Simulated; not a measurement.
# 1T-HgF2 bilayer (AA) in a perpendicular field, part 3 of 4

Aim: how the 1T-HgF2 bilayer (AA) screens a field along its normal, and what the field does to its bands. A positive field points along +c.

Plane-wave DFT, PBEsol-D3(BJ), built-in PAW (the session's first sound run).

So far, gap on the k-mesh (eV): step 3 (atoms held, field 0) 1.33; step 5 (field -0.1 V/Å) 1.29; step 6 (field 0.2 V/Å) 1.22; step 7 (field -0.2 V/Å) 1.22; step 8 (field 0.35 V/Å) 1.09.

## (10) Relaxing in the field, field 0.1 V/Å

This step: plane-wave DFT, PBEsol-D3(BJ), built-in PAW.

Now the atoms may follow the field. A weak field makes forces of meV/Å to tens of meV/Å, so the force tolerance is set well below the usual one.

Contents of input.yaml:

```yaml
crystal:
  lattice:
    - [3.6164581123, 0.0, 0.0]
    - [-1.8082290561, 3.131944597, 0.0]
    - [0.0, 0.0, 23.9082307258]
  atoms:
    - { symbol: F, position: [0.6666666667, 0.3333333333, 0.3764393988] }
    - { symbol: Hg, position: [0.0, 0.0, 0.4181286572] }
    - { symbol: F, position: [0.3333333333, 0.6666666667, 0.4590087459] }
    - { symbol: F, position: [0.6666666667, 0.3333333333, 0.5409912541] }
    - { symbol: Hg, position: [0.0, 0.0, 0.5818713428] }
    - { symbol: F, position: [0.3333333333, 0.6666666667, 0.6235606012] }
kpoints:
  mp_grid: { grid: [12, 12, 1] }
hamiltonian:
  xc: pbesol
  dispersion: d3bj
scf:
  occupations: { method: fermi_dirac, width: 0.02585 }
  convergence: { dr2_threshold: 1.0e-10 }
efield:
  axis: 3
  dipole_correction: true
  ramp_position: 0.97
  ramp_width: 0.06
  amplitude: 0.1
relax:
  f_tol: 0.001
  max_steps: 60
output:
  write_potential: true
  write_density: true
  volumetric_format: npy
```

Started as:

```
$ dft run input.yaml --threads 4 --pin off --max-ram 6144MiB --backend cpu --events-out ev --progress --plain --runs-dir out
```

Numbers of over 12 decimals in the logs are rounded to 6 here.

What it wrote:

```text
[...]
Crystal: 6 atoms, lattice volume = 270.798 Å³
Basis set: ecut = 420 eV, 5203 PW (Γ), exchange–correlation on 50×50×320 points (8 copies of the dense FFT grid, shifted against one another)
Bands: 41, of which v1, the nominal top of the filled ones, is band 34 counted from 1 (33 counted from 0)
Symmetry: 6 space group operations
k-points: 19 of 144 (time reversal used)
[...]
SCF iter   1: F=—  HF=-30538.262411 eV  |F-HF|=—  |Δ(HF+E_count)|=         —  Δρ=5.98e-2  dr2=1.03e1  ethr=3.10e-3  p=0.044 e·Å  D=2.92e-2 V/Å  ΔV_dip=-0.70 eV  dr2_dipole=4.21e-4  V_vac-E_F(+/−)=7.96/6.54 eV  ⟨swp⟩=7.7  Hψ=3262  notcnv=0
[...]
SCF iter  13: F=-30535.135987 eV  HF=-30535.135987 eV  |F-HF|=3.64e-12  |Δ(HF+E_count)|=  4.77e-10  Δρ=7.87e-8  dr2=1.52e-11  ethr=1.00e-12  p=0.032 e·Å  D=2.13e-2 V/Å  ΔV_dip=-0.51 eV  dr2_dipole=1.18e-14  V_vac-E_F(+/−)=8.09/6.49 eV  ⟨swp⟩=7.0  Hψ=4016  notcnv=0
SCF 1 converged in 13 iterations: F = -30535.135987 eV  dr2 = 1.52e-11
[...]
relax step   1: F+E_penalty+E_count = -30535.13598685 eV  Δ(F+E_penalty+E_count) = +0.000e0 eV  max|allowed force component| = 5.815e-2 eV/Å  Δτ_max = 0.0000 Å  (13 SCF iters, accepted)
[...]
SCF iter   9: F=-30535.136417 eV  HF=-30535.136417 eV  |F-HF|=2.36e-10  |Δ(HF+E_count)|=  1.82e-10  Δρ=1.80e-7  dr2=8.12e-11  ethr=1.00e-12  p=0.040 e·Å  D=2.66e-2 V/Å  ΔV_dip=-0.64 eV  dr2_dipole=1.48e-14  V_vac-E_F(+/−)=8.04/6.56 eV  ⟨swp⟩=6.0  Hψ=4384  notcnv=0
SCF 2 converged in 9 iterations: F = -30535.136417 eV  dr2 = 8.12e-11
relax step   2: F+E_penalty+E_count = -30535.13641730 eV  Δ(F+E_penalty+E_count) = -4.304e-4 eV  max|allowed force component| = 5.571e-3 eV/Å  Δτ_max = 0.0056 Å  (9 SCF iters, accepted)
SCF iter   1: F=—  HF=-30535.136435 eV  |F-HF|=—  |Δ(HF+E_count)|=         —  Δρ=4.16e-5  dr2=8.28e-6  ethr=1.69e-7  p=0.040 e·Å  D=2.66e-2 V/Å  ΔV_dip=-0.64 eV  dr2_dipole=2.47e-6  V_vac-E_F(+/−)=8.04/6.56 eV  ⟨swp⟩=2.1  Hψ=1414  notcnv=0  defer=40
[...]
SCF iter   7: F=-30535.136422 eV  HF=-30535.136422 eV  |F-HF|=1.46e-10  |Δ(HF+E_count)|=  5.78e-10  Δρ=1.41e-7  dr2=5.10e-11  ethr=1.00e-12  p=0.041 e·Å  D=2.71e-2 V/Å  ΔV_dip=-0.65 eV  dr2_dipole=6.51e-13  V_vac-E_F(+/−)=8.03/6.57 eV  ⟨swp⟩=7.2  Hψ=4106  notcnv=0
SCF 3 converged in 7 iterations: F = -30535.136422 eV  dr2 = 5.10e-11
[...]
relax step   3: F+E_penalty+E_count = -30535.13642165 eV  Δ(F+E_penalty+E_count) = -4.351e-6 eV  max|allowed force component| = 2.699e-4 eV/Å  Δτ_max = 0.0007 Å  (7 SCF iters, accepted)
[...]
the band table was solved once a step of the walk had ended and its energy, with any forces and stress, was formed, with the checks that follow a solve (4269 applications of the Hamiltonian). They found nothing against the state; the energy, forces and stress were not computed again (output.eigenvalues in the input reference)
[...]
SCF converged after 7 iterations
Free energy (F): -30535.136422 eV
[...]
Internal energy: -30535.136422 eV  (E = F + TS)
E sigma→0 (E₀):  -30535.136422 eV
Fermi energy:    -2.527722 eV
Dipole field:    D = 0.027116 V/Å  (p = 0.040579 e·Å, saw-weighted, corrected)
Work function:   not extracted (applied field tilts the vacuum); planar V_es + V_field profile in the machine report
[...]
--- Forces (eV/Å), atoms counted from 1 ---
  atom   1  F      0.00000000     0.00000000    -0.00019869
  atom   2  Hg     0.00000000     0.00000000    -0.00002703
  atom   3  F     -0.00000000    -0.00000000     0.00026951
  atom   4  F      0.00000000     0.00000000     0.00010095
  atom   5  Hg    -0.00000000    -0.00000000    -0.00001583
  atom   6  F     -0.00000000    -0.00000000    -0.00013146
  max |Σ_I F_I| component: 2.55e-6 eV/Å
--- Band table (eV; the first three rows and the last of 19) ---
  k-point 0: bands = [... 30 lower, -3.3339, -3.3339, -3.2045, -3.2045, -1.8891, -0.8704, 2.9225, 4.0149, ... 3 higher]
  k-point 1: bands = [... 30 lower, -3.4333, -3.3669, -3.3339, -3.2329, -1.6750, -0.7373, 3.0595, 4.1291, ... 3 higher]
  k-point 2: bands = [... 30 lower, -3.7081, -3.6138, -3.4428, -3.3006, -1.1116, -0.3643, 3.4288, 4.4523, ... 3 higher]
  k-point 18: bands = [... 30 lower, -4.1409, -4.1196, -3.8369, -3.8348, 1.5782, 1.8511, 5.6914, 6.5284, ... 3 higher]
--- Relaxed structure (3 steps of the walk, 3 accepted, 0 SCFs on fresh bases) ---
  F+E_penalty+E_count = -30535.13642165 eV   max|allowed force component| = 2.699e-4 eV/Å
  atoms:
    - { symbol: F, position: [0.666667, 0.333333, 0.376365] }
    - { symbol: Hg, position: [0, 0, 0.418372] }
    - { symbol: F, position: [0.333333, 0.666667, 0.458939] }
    - { symbol: F, position: [0.666667, 0.333333, 0.540860] }
    - { symbol: Hg, position: [0, 0, 0.582046] }
    - { symbol: F, position: [0.333333, 0.666667, 0.623417] }
```

The job ended after 8.6 s (4 threads of Intel Xeon Platinum 8488C (Sapphire Rapids), shared host; peak memory 0.67 GiB; 32 s of CPU time).

The steps of the relaxation:

| step | energy less that of the first step (eV) | largest force component (eV/Å) |
| --- | --- | --- |
| 1 | 0.0000 | 0.0582 |
| 2 | -0.0004 | 0.0056 |
| 3 | -0.0004 | 0.0003 |

The run keeps the 6 symmetry operations that it works with, so distortions that break them were not tested.

The relaxed structure:

```cif
data_structure
_symmetry_space_group_name_H-M 'P 1'
_symmetry_Int_Tables_number 1
_cell_length_a 3.6165
_cell_length_b 3.6165
_cell_length_c 23.9082
_cell_angle_alpha 90.000
_cell_angle_beta 90.000
_cell_angle_gamma 120.000
_cell_volume 270.80
loop_
_atom_site_label
_atom_site_type_symbol
_atom_site_fract_x
_atom_site_fract_y
_atom_site_fract_z
_atom_site_occupancy
F1 F 0.66667 0.33333 0.37637 1
Hg2 Hg 0.00000 0.00000 0.41837 1
F3 F 0.33333 0.66667 0.45894 1
F4 F 0.66667 0.33333 0.54086 1
Hg5 Hg 0.00000 0.00000 0.58205 1
F6 F 0.33333 0.66667 0.62342 1
```

Numbers from this step:

- gap on the k-mesh: 1.315 eV
- dipole along the normal: 0.04058 e·Å

The relaxation took 3 steps and lowered the energy by 4.3e-4 eV; the largest force on the free atoms ends at 2.7e-4 eV/Å.

The dipole is 0.0406 e·Å, and the gap on the mesh 1.315 eV.

## (11) Field on, atoms free, field -0.1 V/Å

The opposite sign, again from the field-free geometry; the difference of the two cancels what relaxes without a field.

Edit input.yaml of step 10 so:

```diff
@@ -25,3 +25,3 @@
   ramp_width: 0.06
-  amplitude: 0.1
+  amplitude: -0.1
 relax:
```

What it wrote:

```text
[...]
Crystal: 6 atoms, lattice volume = 270.798 Å³
Basis set: ecut = 420 eV, 5203 PW (Γ), exchange–correlation on 50×50×320 points (8 copies of the dense FFT grid, shifted against one another)
Bands: 41, of which v1, the nominal top of the filled ones, is band 34 counted from 1 (33 counted from 0)
Symmetry: 6 space group operations
k-points: 19 of 144 (time reversal used)
[...]
F+E_penalty+E_count = -30535.13642165 eV   max|allowed force component| = 2.694e-4 eV/Å
  atoms:
    - { symbol: F, position: [0.666667, 0.333333, 0.376583] }
    - { symbol: Hg, position: [0, 0, 0.417954] }
    - { symbol: F, position: [0.333333, 0.666667, 0.459140] }
    - { symbol: F, position: [0.666667, 0.333333, 0.541061] }
    - { symbol: Hg, position: [0, 0, 0.581628] }
    - { symbol: F, position: [0.333333, 0.666667, 0.623635] }
[key lines of the parts left out:]
SCF converged after 7 iterations
Free energy (F): -30535.136422 eV
Fermi energy:    -2.527722 eV
Dipole field:    D = -0.027116 V/Å  (p = -0.040579 e·Å, saw-weighted, corrected)
```

Run time: 8.5 s. Hardware: 4 threads; peak memory 0.67 GiB; 32 s of CPU time.

Relaxation path:

| step | energy less that of the first step (eV) | largest force component (eV/Å) |
| --- | --- | --- |
| 1 | 0.0000 | 0.0582 |
| 2 | -0.0004 | 0.0056 |
| 3 | -0.0004 | 0.0003 |

The run keeps the 6 symmetry operations that it works with, so distortions that break them were not tested.

The relaxed structure:

```xyz
6
Lattice="3.6165 0.0000 0.0000 -1.8082 3.1319 0.0000 0.0000 0.0000 23.9082" Properties=species:S:1:pos:R:3
F     1.8082    1.0440    9.0034
Hg    0.0000    0.0000    9.9925
F     0.0000    2.0880   10.9772
F     1.8082    1.0440   12.9358
Hg    0.0000    0.0000   13.9057
F     0.0000    2.0880   14.9100
```

Numbers from this step:

| Property | Result |
| --- | --- |
| dipole along the normal | -0.04058 e·Å |

The relaxation took 3 steps and lowered the energy by 4.3e-4 eV; the largest force on the free atoms ends at 2.7e-4 eV/Å.

The dipole is -0.0406 e·Å, and the gap on the mesh 1.315 eV.

## (12) Response, atoms relaxed

This step: plane-wave DFT, PBEsol-D3(BJ), built-in PAW; response to a field along the normal, atoms relaxed.

The same analysis on the two relaxed runs holds the ionic part too; their mesh is coarser, so small differences from the held value can come from that.

Numbers from this step:

```
equivalent conductor thickness p/(ε₀AE) : 6.483 Å
distance between the outer atoms        : 5.907 Å
```

Table of dipole of the cell by applied field:

| applied field (V/Å) | dipole of the cell (e·Å) |
| --- | --- |
| -0.1000 | -0.0406 |
| 0.1000 | 0.0406 |

The local field over applied field oscillates, so the rows of the table below give means over windows of 1.94 Å about each position, cut where the curve ends. Its maxima inside the range that stand out by 2 % of the span (Å: value): 8.1: 1.05, 10.0: 0.0269, 12.0: 1.09, 13.9: 0.0269, 15.8: 1.05. Its minima: 7.3: 0.820, 9.4: -0.278, 10.6: -0.315, 13.3: -0.315, 14.5: -0.278, 16.6: 0.820.

Local field over the applied field, running mean. From the potentials at -0.1 and 0.1 V/Å; running mean over 2.5 Å. The local field over applied field by z; means over each step:

| z (Å) | local field over applied field |
| --- | --- |
| 5.00 | 0.999 |
| 6.94 | 0.932 |
| 8.88 | 0.308 |
| 10.82 | 0.0871 |
| 12.76 | 0.256 |
| 14.70 | 0.141 |
| 16.64 | 0.937 |
| 18.58 | 0.998 |

The induced electron density oscillates, so the rows of the table below give means over windows of 1.79 Å about each position, cut where the curve ends. Its maxima inside the range that stand out by 2 % of the span (Å: e/Å³ per V/Å): 8.7: 0.0340, 10.5: 0.137, 12.6: 0.0291, 14.3: 0.136. Its minima: 9.6: -0.136, 11.4: -0.0291, 13.4: -0.137, 15.2: -0.0340.

Electrons, planar mean, per unit field. Table of induced electron density by z; means over each step:

| z (Å) | induced electron density (e/Å³ per V/Å) |
| --- | --- |
| 4.93 | 1.5e-6 |
| 6.72 | 2.4e-4 |
| 8.51 | -0.00894 |
| 10.30 | 0.0167 |
| 12.09 | -5.8e-4 |
| 13.88 | -0.00115 |
| 15.67 | -0.00619 |
| 17.46 | -1.1e-4 |
| 19.25 | -8.3e-7 |

The induced dipole is that of a conductor 6.48 Å thick.

## (13) Same geometry, cutoff 420 eV, functional LDA

This step: plane-wave DFT, LDA, built-in PAW.

The geometry is kept and the functional is LDA; other changes against the main runs: SCF threshold 1.0e-10 → 1.0e-09 eV, k-mesh 18×18×1 → 12×12×1 and no dispersion term, which doesn't act on the electrons.

Edit input.yaml of step 11 so:

```diff
@@ -15,7 +15,6 @@
 hamiltonian:
-  xc: pbesol
-  dispersion: d3bj
+  xc: lda
 scf:
   occupations: { method: fermi_dirac, width: 0.02585 }
-  convergence: { dr2_threshold: 1.0e-10 }
+  convergence: { dr2_threshold: 1.0e-09 }
 efield:
@@ -25,6 +24,3 @@
   ramp_width: 0.06
-  amplitude: -0.1
-relax:
-  f_tol: 0.001
-  max_steps: 60
+  amplitude: 0.1
 output:
```

What it wrote:

```text
[...]
Crystal: 6 atoms, lattice volume = 270.798 Å³
Basis set: ecut = 420 eV, 5203 PW (Γ)
Bands: 41, of which v1, the nominal top of the filled ones, is band 34 counted from 1 (33 counted from 0)
Symmetry: 6 space group operations
k-points: 19 of 144 (time reversal used)
[...]
SCF iter   1: F=—  HF=-30219.442330 eV  |F-HF|=—  |Δ(HF+E_count)|=         —  Δρ=5.79e-2  dr2=9.82e0  ethr=3.10e-3  p=0.044 e·Å  D=2.92e-2 V/Å  ΔV_dip=-0.70 eV  dr2_dipole=4.20e-4  V_vac-E_F(+/−)=8.19/6.77 eV  ⟨swp⟩=7.7  Hψ=3274  notcnv=0
[...]
SCF iter  12: F=-30216.376731 eV  HF=-30216.376731 eV  |F-HF|=2.40e-10  |Δ(HF+E_count)|=  8.88e-10  Δρ=2.28e-7  dr2=1.11e-10  ethr=1.47e-12  p=0.032 e·Å  D=2.14e-2 V/Å  ΔV_dip=-0.51 eV  dr2_dipole=4.61e-14  V_vac-E_F(+/−)=8.45/6.85 eV  ⟨swp⟩=13.1  Hψ=2580  notcnv=0
SCF 1 converged in 12 iterations: F = -30216.376731 eV  dr2 = 1.11e-10
[...]
SCF converged after 12 iterations
Free energy (F): -30216.376731 eV
[...]
Internal energy: -30216.376731 eV  (E = F + TS)
E sigma→0 (E₀):  -30216.376731 eV
Fermi energy:    -2.868012 eV
Dipole field:    D = 0.021415 V/Å  (p = 0.032048 e·Å, saw-weighted, corrected)
Work function:   not extracted (applied field tilts the vacuum); planar V_es + V_field profile in the machine report
[...]
--- Band table (eV; the first three rows and the last of 19) ---
  k-point 0: bands = [... 30 lower, -3.6629, -3.6629, -3.4900, -3.4900, -2.2836, -1.2553, 2.4991, 3.7233, ... 3 higher]
  k-point 1: bands = [... 30 lower, -3.7677, -3.6957, -3.6172, -3.5193, -2.0693, -1.1224, 2.6373, 3.8447, ... 3 higher]
  k-point 2: bands = [... 30 lower, -4.0447, -3.9002, -3.7714, -3.5887, -1.5065, -0.7502, 3.0082, 4.1820, ... 3 higher]
  k-point 18: bands = [... 30 lower, -4.4604, -4.4497, -4.1480, -4.1279, 1.1610, 1.4555, 5.2276, 6.0538, ... 3 higher]
```

The job ended after 4.3 s (4 threads; peak memory 0.65 GiB; 16 s of CPU time).

Numbers from this step:

- dipole along the normal: 0.03205 e·Å

The dipole is 0.0320 e·Å.

## (14) Same geometry, cutoff 420 eV, functional LDA (run 2)

The same run in the opposite field.

Edit input.yaml of step 13 so:

```diff
@@ -24,3 +24,3 @@
   ramp_width: 0.06
-  amplitude: 0.1
+  amplitude: -0.1
 output:
```

What it wrote:

```text
[...]
Crystal: 6 atoms, lattice volume = 270.798 Å³
Basis set: ecut = 420 eV, 5203 PW (Γ)
Bands: 41, of which v1, the nominal top of the filled ones, is band 34 counted from 1 (33 counted from 0)
Symmetry: 6 space group operations
k-points: 19 of 144 (time reversal used)
[...]
k-point 0: bands = [... 30 lower, -3.6629, -3.6629, -3.4900, -3.4900, -2.2836, -1.2553, 2.4991, 3.7233, ... 3 higher]
  k-point 1: bands = [... 30 lower, -3.7677, -3.6957, -3.6172, -3.5193, -2.0693, -1.1224, 2.6373, 3.8447, ... 3 higher]
  k-point 2: bands = [... 30 lower, -4.0447, -3.9002, -3.7714, -3.5887, -1.5065, -0.7502, 3.0082, 4.1820, ... 3 higher]
  k-point 18: bands = [... 30 lower, -4.4604, -4.4497, -4.1480, -4.1279, 1.1610, 1.4555, 5.2276, 6.0538, ... 3 higher]
[key lines of the parts left out:]
SCF converged after 12 iterations
Free energy (F): -30216.376731 eV
Fermi energy:    -2.868011 eV
Dipole field:    D = -0.021415 V/Å  (p = -0.032048 e·Å, saw-weighted, corrected)
```

The job ended after 4.3 s (4 threads; peak memory 0.67 GiB).

The dipole is -0.0320 e·Å.

## (15) Response at this level

This step: plane-wave DFT, LDA, built-in PAW; response to a field along the normal, atoms held.

The two signs of the field give the slope at this level.

Numbers from this step:

```yaml
equivalent_conductor_thickness_p_eps_0ae: 5.120 Å
distance_between_the_outer_atoms: 5.908 Å
```

The induced dipole is that of a conductor 5.12 Å thick.

## (16) Same geometry, cutoff 420 eV, functional PBE

This step: plane-wave DFT, PBE, built-in PAW.

The geometry is kept and the functional is PBE; other changes against the main runs: SCF threshold 1.0e-10 → 1.0e-09 eV, k-mesh 18×18×1 → 12×12×1 and no dispersion term, which doesn't act on the electrons.

Edit input.yaml of step 14 so:

```diff
@@ -15,3 +15,3 @@
 hamiltonian:
-  xc: lda
+  xc: pbe
 scf:
@@ -24,3 +24,3 @@
   ramp_width: 0.06
-  amplitude: -0.1
+  amplitude: 0.1
 output:
```

What it wrote:

```text
[...]
Crystal: 6 atoms, lattice volume = 270.798 Å³
Basis set: ecut = 420 eV, 5203 PW (Γ)
Bands: 41, of which v1, the nominal top of the filled ones, is band 34 counted from 1 (33 counted from 0)
Symmetry: 6 space group operations
k-points: 19 of 144 (time reversal used)
[...]
k-point 0: bands = [... 30 lower, -3.2939, -3.2939, -3.1180, -3.1180, -1.7474, -0.7410, 3.0261, 4.0214, ... 3 higher]
  k-point 1: bands = [... 30 lower, -3.3961, -3.3257, -3.2408, -3.1466, -1.5336, -0.6059, 3.1597, 4.1310, ... 3 higher]
  k-point 2: bands = [... 30 lower, -3.6662, -3.5186, -3.3994, -3.2143, -0.9712, -0.2278, 3.5219, 4.4445, ... 3 higher]
  k-point 18: bands = [... 30 lower, -4.0764, -4.0672, -3.7664, -3.7473, 1.7104, 2.0050, 5.8479, 6.7076, ... 3 higher]
[key lines of the parts left out:]
SCF converged after 12 iterations
Free energy (F): -30857.197210 eV
Fermi energy:    -2.413637 eV
Dipole field:    D = 0.021151 V/Å  (p = 0.031653 e·Å, saw-weighted, corrected)
```

Run time: 4.3 s. Hardware: 4 threads; peak memory 0.69 GiB; 16 s of CPU time.

The dipole is 0.0317 e·Å.

## (17) Same geometry, cutoff 420 eV, functional PBE (run 2)

The same run in the opposite field.

Edit input.yaml of step 16 so:

```diff
@@ -24,3 +24,3 @@
   ramp_width: 0.06
-  amplitude: 0.1
+  amplitude: -0.1
 output:
```

What it wrote:

```text
[...]
Crystal: 6 atoms, lattice volume = 270.798 Å³
Basis set: ecut = 420 eV, 5203 PW (Γ)
Bands: 41, of which v1, the nominal top of the filled ones, is band 34 counted from 1 (33 counted from 0)
Symmetry: 6 space group operations
k-points: 19 of 144 (time reversal used)
[...]
k-point 0: bands = [... 30 lower, -3.2939, -3.2939, -3.1180, -3.1180, -1.7474, -0.7410, 3.0261, 4.0214, ... 3 higher]
  k-point 1: bands = [... 30 lower, -3.3961, -3.3257, -3.2408, -3.1466, -1.5336, -0.6059, 3.1597, 4.1310, ... 3 higher]
  k-point 2: bands = [... 30 lower, -3.6662, -3.5186, -3.3994, -3.2143, -0.9712, -0.2278, 3.5219, 4.4445, ... 3 higher]
  k-point 18: bands = [... 30 lower, -4.0764, -4.0672, -3.7664, -3.7473, 1.7104, 2.0050, 5.8479, 6.7076, ... 3 higher]
[key lines of the parts left out:]
SCF converged after 12 iterations
Free energy (F): -30857.197210 eV
Fermi energy:    -2.413638 eV
Dipole field:    D = -0.021151 V/Å  (p = -0.031653 e·Å, saw-weighted, corrected)
```

It took 4.3 s on 4 threads; peak memory 0.66 GiB.

The dipole is -0.0317 e·Å.

## (18) Response at this level

This step: plane-wave DFT, PBE, built-in PAW; response to a field along the normal, atoms held.

The induced dipole is that of a conductor 5.06 Å thick.

## (19) Same geometry, cutoff 500 eV, functional r2SCAN

This step: plane-wave DFT, r2SCAN, built-in PAW.

The geometry is kept and the functional is r2SCAN; other changes against the main runs: SCF threshold 1.0e-10 → 1.0e-09 eV, cutoff 420 → 500, k-mesh 18×18×1 → 12×12×1 and no dispersion term, which doesn't act on the electrons.

Edit input.yaml of step 17 so:

```diff
@@ -15,3 +15,3 @@
 hamiltonian:
-  xc: pbe
+  xc: r2scan
 scf:
@@ -24,3 +24,3 @@
   ramp_width: 0.06
-  amplitude: -0.1
+  amplitude: 0.1
 output:
```

What it wrote:

```text
[...]
Crystal: 6 atoms, lattice volume = 270.798 Å³
Basis set: ecut = 500 eV, 6975 PW (Γ), exchange–correlation on 108×108×720 points (64 copies of the dense FFT grid, shifted against one another)
Bands: 41, of which v1, the nominal top of the filled ones, is band 34 counted from 1 (33 counted from 0)
Symmetry: 6 space group operations
k-points: 19 of 144 (time reversal used)
[...]
k-point 0: bands = [... 30 lower, -3.7291, -3.7291, -3.5443, -3.5443, -1.7394, -0.6927, 3.2490, 4.2917, ... 3 higher]
  k-point 1: bands = [... 30 lower, -3.8295, -3.7611, -3.6644, -3.5733, -1.5221, -0.5519, 3.3852, 4.4027, ... 3 higher]
  k-point 2: bands = [... 30 lower, -4.0975, -3.9417, -3.8355, -3.6417, -0.9482, -0.1580, 3.7556, 4.7235, ... 3 higher]
  k-point 18: bands = [... 30 lower, -4.5284, -4.5176, -4.2111, -4.1914, 1.8303, 2.1576, 6.0869, 6.9676, ... 3 higher]
[key lines of the parts left out:]
SCF converged after 12 iterations
Free energy (F): -30892.074217 eV
Fermi energy:    -2.622873 eV
Dipole field:    D = 0.020389 V/Å  (p = 0.030512 e·Å, saw-weighted, corrected)
```

Wall time 11 s (4 threads); peak memory 1.2 GiB; 41 s of CPU time.

The dipole is 0.0305 e·Å.

(Part 3 of 4 ends here.)

[Logs are printed without paths, hosts, clocks, repeated set-up lines and the standing remarks that a program may print on its own settings, such as how far it seeks lower states.]

[Hosts, paths, dates, database ids (printed as entryN), source tags and the programs' standing remarks are cut or masked in the printed files.]

[Maps of the electrostatic potential energy from the program leave out the sawtooth potential of an applied field or a dipole correction, so their vacuum need not be flat; planar profiles and work functions include it.]
